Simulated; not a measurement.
# How the conductance of ZrN/ZnO/ZrN changes with thickness, part 4 of 6

How fast does the current through ZrN/ZnO/ZrN fall with each added layer? Both electrodes are ZrN rock salt(111); the barrier is ZnO wurtzite(0001) (whole bilayers). In the first transport cell, after relaxation, the nearest pair of electrode and barrier is Zr–O at 2.08 Å, along the normal, at the lower face and Zr–Zn at 2.98 Å, at a slant, at the upper one. All share a net of side 3.29 Å, which strains the lower electrode by +1.1 % and the barrier by +0.0 %, against typed lattice constants near PBE's. The first steps treat the bulk electrodes alone.

PBE DFT, plane waves, PAW files (the session's first sound run).

So far, transmission at the Fermi level (a spin, zone mean): step 4 (T(E) of the junction) 0.0177. Also channels of the lower lead: step 4 1.38.

## (5) Conductance, atomic planes in the barrier 4, gap between the electrodes 7.8 Å

Level of this step: PBE DFT, plane waves, PAW files; ballistic transmission by layer matching between semi-infinite leads.

System of this step: ZrN/ZnO/ZrN. The cell holds 34 atoms: 16 Zr, 14 N, 2 O and 2 Zn. Cell: a = 3.290 Å, b = 3.290 Å, c = 58.162 Å, α = 90.0°, β = 90.0°, γ = 120.0°. Regions: left electrode, 15 atoms (8 Zr and 7 N); barrier, 4 atoms (2 O and 2 Zn); right electrode, 15 atoms (8 Zr and 7 N). Vacuum lies along c.

The conductance needs T(E) within ten thermal energies of the Fermi level, on steps under 1.5 kT, and a finer mesh (30×30), since the current can rest on few wavevectors.

input.yaml reads:

```yaml
crystal:
  lattice:
    - [3.29, 0.0, 0.0]
    - [-1.645, 2.8492235785, 0.0]
    - [0.0, 0.0, 58.1622205552]
  atoms:
    - { symbol: Zr, position: [0.33333333, 0.66666667, 0.120353039] }
    - { symbol: "N", position: [0.66666667, 0.33333333, 0.1429277484] }
    - { symbol: Zr, position: [0.0, 0.0, 0.1655024579] }
    - { symbol: "N", position: [0.33333333, 0.66666667, 0.1880771673] }
    - { symbol: Zr, position: [0.66666667, 0.33333333, 0.2106518767] }
    - { symbol: "N", position: [0.0, 0.0, 0.2332265861] }
    - { symbol: Zr, position: [0.33333333, 0.66666667, 0.2558012955] }
    - { symbol: "N", position: [0.66666667, 0.33333333, 0.2783760049] }
    - { symbol: Zr, position: [0.0, 0.0, 0.3009507144] }
    - { symbol: "N", position: [0.33333333, 0.66666667, 0.3235254238] }
    - { symbol: Zr, position: [0.66666667, 0.33333333, 0.3461001332] }
    - { symbol: "N", position: [0.0, 0.0, 0.3686748426] }
    - { symbol: Zr, position: [0.33333333, 0.66666667, 0.391249552] }
    - { symbol: "N", position: [0.66666667, 0.33333333, 0.4138242614] }
    - { symbol: Zr, position: [0.0, 0.0, 0.4330165328] }
    - { symbol: O, position: [0.0, 0.0, 0.4687701732] }
    - { symbol: Zn, position: [0.33333333, 0.66666667, 0.4806088953] }
    - { symbol: O, position: [0.33333333, 0.66666667, 0.5141385646] }
    - { symbol: Zn, position: [0.0, 0.0, 0.5276725875] }
    - { symbol: Zr, position: [0.33333333, 0.66666667, 0.5670786266] }
    - { symbol: "N", position: [0.66666667, 0.33333333, 0.5861757386] }
    - { symbol: Zr, position: [0.0, 0.0, 0.608750448] }
    - { symbol: "N", position: [0.33333333, 0.66666667, 0.6313251574] }
    - { symbol: Zr, position: [0.66666667, 0.33333333, 0.6538998668] }
    - { symbol: "N", position: [0.0, 0.0, 0.6764745762] }
    - { symbol: Zr, position: [0.33333333, 0.66666667, 0.6990492856] }
    - { symbol: "N", position: [0.66666667, 0.33333333, 0.7216239951] }
    - { symbol: Zr, position: [0.0, 0.0, 0.7441987045] }
    - { symbol: "N", position: [0.33333333, 0.66666667, 0.7667734139] }
    - { symbol: Zr, position: [0.66666667, 0.33333333, 0.7893481233] }
    - { symbol: "N", position: [0.0, 0.0, 0.8119228327] }
    - { symbol: Zr, position: [0.33333333, 0.66666667, 0.8344975421] }
    - { symbol: "N", position: [0.66666667, 0.33333333, 0.8570722516] }
    - { symbol: Zr, position: [0.0, 0.0, 0.879646961] }
kpoints:
  mp_grid: { grid: [12, 12, 1] }
scf:
  occupations: { method: fermi_dirac, width: 0.1 }
  max_iter: 150
hamiltonian:
  xc: pbe
output:
  transmission:
    kmesh: [30, 30]
    e_range: [-0.26, 0.27]
    de: 0.0375
    leads: [[6, 8], [26, 28]]
```

On the command line:

```
$ dft run input.yaml --threads 4 --pin off --max-ram 12288MiB --backend cpu --events-out ev --progress --plain --runs-dir out
```

Numbers of over 12 decimals in the logs are rounded to 6 here.

The program printed:

```text
[...]
Crystal: 34 atoms, lattice volume = 545.209 Å³
Basis set: ecut = 420 eV, 10863 PW (Γ)
Bands: 183, of which v1, the nominal top of the filled ones, is band 149 counted from 1 (148 counted from 0)
Symmetry: 6 space group operations
[...]
k-points: 19 of 144 (time reversal used)
[...]
SCF iter   1: F=—  HF=-80137.953355 eV  |F-HF|=—  |Δ(HF+E_count)|=         —  Δρ=1.04e-2  dr2=1.03e2  ethr=1.77e-3  ⟨swp⟩=7.9  Hψ=15565  notcnv=0
[...]
SCF iter  11: F=-80137.550328 eV  HF=-80137.550328 eV  |F-HF|=9.78e-9  |Δ(HF+E_count)|=   1.12e-8  Δρ=1.70e-6  dr2=2.07e-8  ethr=3.36e-11  ⟨swp⟩=3.1  Hψ=7075  notcnv=0
SCF 1 converged in 11 iterations: F = -80137.550328 eV  dr2 = 2.07e-8
[...]
transmission: 404 of 4004 steps passed
transmission: 808 of 4004 steps passed
[...]
transmission: 4004 of 4004 steps passed
SCF converged after 11 iterations
Free energy (F): -80137.550328 eV
[...]
Internal energy: -80137.088093 eV  (E = F + TS)
E sigma→0 (E₀):  -80137.319210 eV
Entropy (-TS):   -0.462235 eV (-13.595 meV/atom)
Fermi energy:    12.104366 eV
[...]
--- Band table (eV; the first three rows and the last of 19) ---
  k-point 0: bands = [... 145 lower, 11.6853, 11.9291, 11.9291, 11.9498, 11.9498, 11.9564, 11.9682, 12.0877, ... 30 higher]
  k-point 1: bands = [... 145 lower, 11.6806, 11.8455, 11.8649, 11.9539, 11.9705, 12.0897, 12.1152, 12.1558, ... 30 higher]
  k-point 2: bands = [... 145 lower, 11.4907, 11.5893, 11.7669, 12.1018, 12.2163, 12.3073, 12.3310, 12.4183, ... 30 higher]
  k-point 18: bands = [... 145 lower, 12.2539, 12.5123, 12.5662, 12.6393, 12.6547, 12.7256, 12.7442, 12.8255, ... 30 higher]
--- Transmission ---
  basis      : 85 plane waves across, 44 finite elements along
  points     : 91, standing for a mesh of 30 x 30
  filling    : by the input's occupations and mesh, since the crystals that have channels conduct as metals do. If one of these is a semiconductor, that mesh has misplaced its level
[...]
filled         : 2.1 meV under the level at which it is neutral
    channels       : 1.386667e0 a spin
    conductance    : 1.1383e15 S/m² at 300 K; may be off by some 0.0 % by where its bands' edges are placed, 2.6 % from the k-mesh, 0.1 % from the distance to neutral
    slowest decay  : 0.2741 /Å at (0.3333, 0.3333)
[...]
filled         : 7.9 meV under the level at which it is neutral
    channels       : 1.386667e0 a spin
[...]
slowest decay  : 0.2760 /Å at (0.3333, 0.3333)
  junction   : crystal 0 to crystal 1, 17.36 to 40.51 Å
    transmission   : 2.848840e-2 a spin
    conductance    : 2.3951e13 S/m² at 300 K (2.6206e13 on every other point, 2.3888e13 on every other energy)
    error estimate : 0.3 % from the energy spacing and 0.6 % from band edges of the leads and from resonances (wavevectors taken as independent; lower de), 10.4 % from the k-mesh, 46.9 % from the steps of its leads' Hamiltonians or their offsets (lay more layers), 0.8 % from the distance to neutral
    resistance     : 4.0873e-2 Ω µm² beyond half of each lead's own
```

Run time: 4.8 min. Hardware: 4 threads of Arm Neoverse V1, shared host; peak memory 3 GiB; 18 min of CPU time.

Numbers from this step:

| Quantity | Value |
| --- | --- |
| free energy | -80137.5503 eV |
| Fermi energy | 12.10 eV |
| transmission at the Fermi level (a spin, zone mean) | 0.02849 |
| channels of the lower lead | 1.387 |
| channels of the upper lead | 1.387 |
| potential step in the lower lead | 32.5 meV |
| ballistic conductance of the lower lead | 1.14e15 S/m² |
| potential step in the upper lead | 34.6 meV |
| ballistic conductance of the upper lead | 1.14e15 S/m² |
| junction conductance | 2.40e13 S/m² |
| error estimates by source, in the log's order | 0.3, 0.6, 10.4, 46.9, 0.8 % |
| resistance-area product beyond the leads | 0.04087 Ω um² |

One spin. Table of transmission, zone mean by energy, zero at the Fermi level:

```csv
energy (eV),"transmission, zone mean"
-0.260,0.0204
-0.223,0.0219
-0.185,0.0220
-0.147,0.0221
-0.110,0.0236
-0.072,0.0251
-0.035,0.0303
0.003,0.0285
0.040,0.0324
0.077,0.0315
0.115,0.0335
0.152,0.0366
0.190,0.0364
0.228,0.0372
0.265,0.0394
```

One spin. The open channels, zone mean by energy, zero at the Fermi level:

```csv
energy (eV),lower lead,upper lead
-0.260,1.26,1.25
-0.223,1.27,1.27
-0.185,1.26,1.26
-0.147,1.27,1.27
-0.110,1.3,1.29
-0.072,1.34,1.33
-0.035,1.37,1.37
0.003,1.39,1.39
0.040,1.38,1.38
0.077,1.43,1.42
0.115,1.43,1.42
0.152,1.46,1.47
0.190,1.45,1.45
0.228,1.48,1.48
0.265,1.51,1.51
```

Transmission over k1 and k2. At 0.0025 eV from the Fermi level.

Ten even steps from '_' (0.000) to '@' (0.201), each cell a mean:
```
____________::::::::::..______________________..____________
____________----::::----::____________________..__..________
____________------..::----::__________________..::::________
____........------......----::..........______..::..--..____
..::----------::....______....::::--------..______::....____
..::::::----::__________________..::----::::....__..________
__::::::......______::......::________......::--____________
____----::..______..::@@..__..@@::________..----::__________
______::--==..____..::........--......____..------__________
________..--::____..::____**++++--__......__..----__________
__________..--..____::@@..**====++==::@@::____..--..________
____________--::..__..::..__==++++**__..::..____::--..______
____________------..____....__==----..__::..____..==--::____
____________------..______..::@@..__..@@::..______::----::__
____________..--::....______....::....::::..______....::--::
..____________..::::::::--..____________________..--::::::::
..____......__....::--------::....____________..::--------::
______..--......____..::::::::::::::::..__..------::::::::..
________..::--..________________..----::....------__________
__________..__..____________________::--::::::----__________
______________________________________..::::::--::__________
______________....__________________________....____________
```
Columns: k1 (b1) from -0.5 to 0.467; rows upwards: k2 (b2) from -0.5 to 0.467.

G = 2.4e13 S/m² (1/G = 0.0418 Ω µm²). The largest error estimate is 47 %, from the leads' potential steps. In the worse lead the potential repeats within 35 meV, which the program flags as too much for a lead, so G carries that doubt. By hand, Landauer's formula with T at one energy: G = (e²/h) ΣT / A = 3.874e-5 S × 0.0570 / 9.374 Å² = 2.4e13 S/m², with T summed over both spins. The printed value averages T over the Fermi window and is 1.0 times this.

## (6) Conductance on a fine mesh, 38 atoms

System of this step: ZrN/ZnO/ZrN. The cell holds 38 atoms: 16 Zr, 14 N, 4 O and 4 Zn. Cell: a = 3.290 Å, b = 3.290 Å, c = 63.501 Å, α = 90.0°, β = 90.0°, γ = 120.0°. Regions: left electrode, 15 atoms (8 Zr and 7 N); barrier, 8 atoms (4 O and 4 Zn); right electrode, 15 atoms (8 Zr and 7 N). Vacuum lies along c.

Barrier layers are added or taken out in the middle, and the relaxed faces stay.

input.yaml reads:

```yaml
crystal:
  lattice:
    - [3.29, 0.0, 0.0]
    - [-1.645, 2.8492235785, 0.0]
    - [0.0, 0.0, 63.501116907]
  atoms:
    - { symbol: Zr, position: [0.33333333, 0.66666667, 0.1102342816] }
    - { symbol: "N", position: [0.66666667, 0.33333333, 0.1309110081] }
    - { symbol: Zr, position: [0.0, 0.0, 0.1515877346] }
    - { symbol: "N", position: [0.33333333, 0.66666667, 0.1722644611] }
    - { symbol: Zr, position: [0.66666667, 0.33333333, 0.1929411876] }
    - { symbol: "N", position: [0.0, 0.0, 0.2136179142] }
    - { symbol: Zr, position: [0.33333333, 0.66666667, 0.2342946407] }
    - { symbol: "N", position: [0.66666667, 0.33333333, 0.2549713672] }
    - { symbol: Zr, position: [0.0, 0.0, 0.2756480937] }
    - { symbol: "N", position: [0.33333333, 0.66666667, 0.2963248202] }
    - { symbol: Zr, position: [0.66666667, 0.33333333, 0.3170015468] }
    - { symbol: "N", position: [0.0, 0.0, 0.3376782733] }
    - { symbol: Zr, position: [0.33333333, 0.66666667, 0.3583549998] }
    - { symbol: "N", position: [0.66666667, 0.33333333, 0.3790317263] }
    - { symbol: Zr, position: [0.0, 0.0, 0.3966103954] }
    - { symbol: O, position: [0.0, 0.0, 0.429358026] }
    - { symbol: Zn, position: [0.33333333, 0.66666667, 0.4402014001] }
    - { symbol: O, position: [0.33333333, 0.66666667, 0.4709120413] }
    - { symbol: Zn, position: [0.0, 0.0, 0.4821368162] }
    - { symbol: O, position: [0.0, 0.0, 0.5130476911] }
    - { symbol: Zn, position: [0.33333333, 0.66666667, 0.5240389526] }
    - { symbol: O, position: [0.33333333, 0.66666667, 0.5549876704] }
    - { symbol: Zn, position: [0.0, 0.0, 0.5673838118] }
    - { symbol: Zr, position: [0.33333333, 0.66666667, 0.6034767634] }
    - { symbol: "N", position: [0.66666667, 0.33333333, 0.6209682737] }
    - { symbol: Zr, position: [0.0, 0.0, 0.6416450002] }
    - { symbol: "N", position: [0.33333333, 0.66666667, 0.6623217267] }
    - { symbol: Zr, position: [0.66666667, 0.33333333, 0.6829984532] }
    - { symbol: "N", position: [0.0, 0.0, 0.7036751798] }
    - { symbol: Zr, position: [0.33333333, 0.66666667, 0.7243519063] }
    - { symbol: "N", position: [0.66666667, 0.33333333, 0.7450286328] }
    - { symbol: Zr, position: [0.0, 0.0, 0.7657053593] }
    - { symbol: "N", position: [0.33333333, 0.66666667, 0.7863820858] }
    - { symbol: Zr, position: [0.66666667, 0.33333333, 0.8070588124] }
    - { symbol: "N", position: [0.0, 0.0, 0.8277355389] }
    - { symbol: Zr, position: [0.33333333, 0.66666667, 0.8484122654] }
    - { symbol: "N", position: [0.66666667, 0.33333333, 0.8690889919] }
    - { symbol: Zr, position: [0.0, 0.0, 0.8897657184] }
kpoints:
  mp_grid: { grid: [12, 12, 1] }
scf:
  occupations: { method: fermi_dirac, width: 0.1 }
  max_iter: 150
hamiltonian:
  xc: pbe
output:
  transmission:
    kmesh: [30, 30]
    e_range: [-0.26, 0.27]
    de: 0.0375
    leads: [[6, 8], [30, 32]]
```

The program printed:

```text
[...]
Crystal: 38 atoms, lattice volume = 595.256 Å³
Basis set: ecut = 420 eV, 11841 PW (Γ)
Bands: 205, of which v1, the nominal top of the filled ones, is band 167 counted from 1 (166 counted from 0)
Symmetry: 6 space group operations
[...]
k-points: 19 of 144 (time reversal used)
[...]
SCF iter   1: F=—  HF=-87911.605986 eV  |F-HF|=—  |Δ(HF+E_count)|=         —  Δρ=9.95e-3  dr2=1.06e2  ethr=1.77e-3  ⟨swp⟩=7.7  Hψ=17889  notcnv=0  defer=9
[...]
SCF iter  10: F=-87911.187119 eV  HF=-87911.187119 eV  |F-HF|=4.42e-8  |Δ(HF+E_count)|=   8.78e-8  Δρ=2.90e-6  dr2=6.62e-8  ethr=2.99e-11  ⟨swp⟩=14.1  Hψ=13309  notcnv=0
SCF 1 converged in 10 iterations: F = -87911.187119 eV  dr2 = 6.62e-8
[...]
transmission: 467 of 4641 steps passed
transmission: 934 of 4641 steps passed
[...]
transmission: 4641 of 4641 steps passed
SCF converged after 10 iterations
Free energy (F): -87911.187119 eV
[...]
Internal energy: -87910.719085 eV  (E = F + TS)
E sigma→0 (E₀):  -87910.953102 eV
Entropy (-TS):   -0.468034 eV (-12.317 meV/atom)
Fermi energy:    11.774852 eV
[...]
--- Band table (eV; the first three rows and the last of 19) ---
  k-point 0: bands = [... 163 lower, 11.3584, 11.5992, 11.5992, 11.6157, 11.6247, 11.6247, 11.6320, 11.7277, ... 34 higher]
  k-point 1: bands = [... 163 lower, 11.3235, 11.5159, 11.5384, 11.6129, 11.6376, 11.7597, 11.7908, 11.8070, ... 34 higher]
  k-point 2: bands = [... 163 lower, 11.1500, 11.2669, 11.4133, 11.7905, 11.8658, 11.9776, 12.0052, 12.0961, ... 34 higher]
  k-point 18: bands = [... 163 lower, 11.9009, 12.1927, 12.2359, 12.3127, 12.3252, 12.4009, 12.4121, 12.5023, ... 34 higher]
--- Transmission ---
  basis      : 85 plane waves across, 51 finite elements along
  points     : 91, standing for a mesh of 30 x 30
[...]
filled         : 2.2 meV under the level at which it is neutral
    channels       : 1.386667e0 a spin
[...]
slowest decay  : 0.2741 /Å at (0.3333, 0.3333)
[...]
filled         : 9.7 meV under the level at which it is neutral
    channels       : 1.386667e0 a spin
[...]
slowest decay  : 0.2766 /Å at (0.3333, 0.3333)
  junction   : crystal 0 to crystal 1, 17.36 to 45.85 Å
    transmission   : 1.327898e-2 a spin
[...]
resistance     : 8.6754e-2 Ω µm² beyond half of each lead's own
```

Wall time 5.4 min (4 threads); peak memory 3.5 GiB.

Numbers from this step:

| Quantity | Value |
| --- | --- |
| free energy | -87911.1871 eV |
| Fermi energy | 11.77 eV |
| transmission at the Fermi level (a spin, zone mean) | 0.01328 |
| potential step in the lower lead | 32.2 meV |
| potential step in the upper lead | 38.3 meV |
| junction conductance | 1.14e13 S/m² |
| error estimates by source, in the log's order | 1.1, 0.3, 33.4, 62.6, 5.9 % |
| resistance-area product beyond the leads | 0.08675 Ω um² |

One spin. Table of transmission, zone mean by energy, zero at the Fermi level:

```csv
energy (eV),"transmission, zone mean"
-0.260,0.00193
-0.223,0.00234
-0.185,0.00147
-0.147,0.00352
-0.110,0.00458
-0.072,0.00844
-0.035,0.0116
0.003,0.0133
0.040,0.0139
0.077,0.0265
0.115,0.0289
0.152,0.0298
0.190,0.0296
0.228,0.0316
0.265,0.0426
```

One spin. Open channels, zone mean against energy, zero at the Fermi level:

```csv
energy (eV),lower lead,upper lead
-0.260,1.26,1.23
-0.223,1.27,1.27
-0.185,1.26,1.26
-0.147,1.27,1.27
-0.110,1.3,1.27
-0.072,1.34,1.32
-0.035,1.37,1.37
0.003,1.39,1.39
0.040,1.38,1.38
0.077,1.43,1.42
0.115,1.43,1.42
0.152,1.46,1.47
0.190,1.45,1.45
0.228,1.48,1.48
0.265,1.51,1.51
```

Transmission over k1 and k2. At 0.0025 eV from the Fermi level; zeros and values more than six decades under the largest are shown at that floor.

log10 of the mean of each cell; the least values stand at a floor. Values, 12 rows by 16 columns:
```
-6.3 -6.3 -5.2 -4.1 -3.8 -3.9 -4.7 -6.0 -6.3 -6.3 -5.3 -4.5 -4.0 -4.3 -5.1 -5.8
-4.8 -5.4 -5.3 -4.2 -4.0 -4.3 -4.0 -4.2 -5.2 -5.4 -4.8 -4.6 -4.5 -4.2 -4.6 -4.7
-3.7 -4.1 -4.1 -3.5 -3.4 -3.6 -3.6 -3.4 -3.5 -3.9 -4.1 -3.8 -3.8 -4.2 -4.4 -4.0
-3.8 -4.0 -4.3 -3.5 -3.2 -2.4 -2.2 -2.2 -2.6 -3.3 -3.9 -4.3 -3.8 -4.2 -5.0 -4.5
-5.2 -4.6 -4.1 -3.6 -2.8 -1.7 -1.2 -0.9 -0.9 -2.1 -2.8 -3.6 -4.1 -4.7 -5.5 -5.8
-6.3 -6.0 -4.4 -3.5 -3.1 -1.8 -1.0 -0.3 -0.4 -0.8 -1.3 -3.0 -3.5 -4.2 -6.0 -6.3
-6.3 -6.3 -5.6 -4.0 -3.5 -2.7 -2.0 -0.9 -0.4 -0.6 -1.9 -2.3 -3.4 -3.7 -5.1 -5.7
-4.9 -5.4 -4.8 -4.2 -4.1 -3.9 -2.8 -2.2 -1.2 -1.8 -1.3 -2.3 -3.7 -3.8 -4.6 -4.1
-3.8 -4.5 -4.7 -3.9 -3.8 -4.2 -3.7 -3.4 -3.0 -2.5 -2.6 -3.2 -3.4 -3.7 -4.5 -3.8
-4.0 -4.2 -4.2 -4.1 -4.0 -4.0 -4.6 -4.0 -3.6 -3.5 -3.8 -3.5 -3.5 -3.9 -4.8 -4.1
-5.3 -5.1 -4.6 -4.2 -4.8 -5.0 -5.5 -6.0 -5.9 -4.9 -4.5 -4.4 -4.3 -4.9 -5.9 -5.9
-6.3 -5.8 -4.7 -3.9 -3.9 -4.4 -5.6 -6.3 -6.3 -5.7 -4.3 -3.8 -3.7 -4.3 -5.6 -6.3
```
Columns: k1 (b1) from -0.5 to 0.467; rows upwards: k2 (b2) from -0.5 to 0.467.

G = 1.1e13 S/m² (1/G = 0.0876 Ω µm²), 0.48 times the step before of this kind. The largest error estimate is 63 %, from the leads' potential steps. In the worse lead the potential repeats within 38 meV, which the program flags as too much for a lead, so G carries that doubt.

(Continued in part 5 of 6.)

[Logs are printed without paths, hosts, clocks, repeated set-up lines and the standing remarks that a program may print on its own settings, such as how far it seeks lower states.]

[Hosts, paths, dates, database ids (printed as entryN), source tags and the programs' standing remarks are cut or masked in the printed files.]
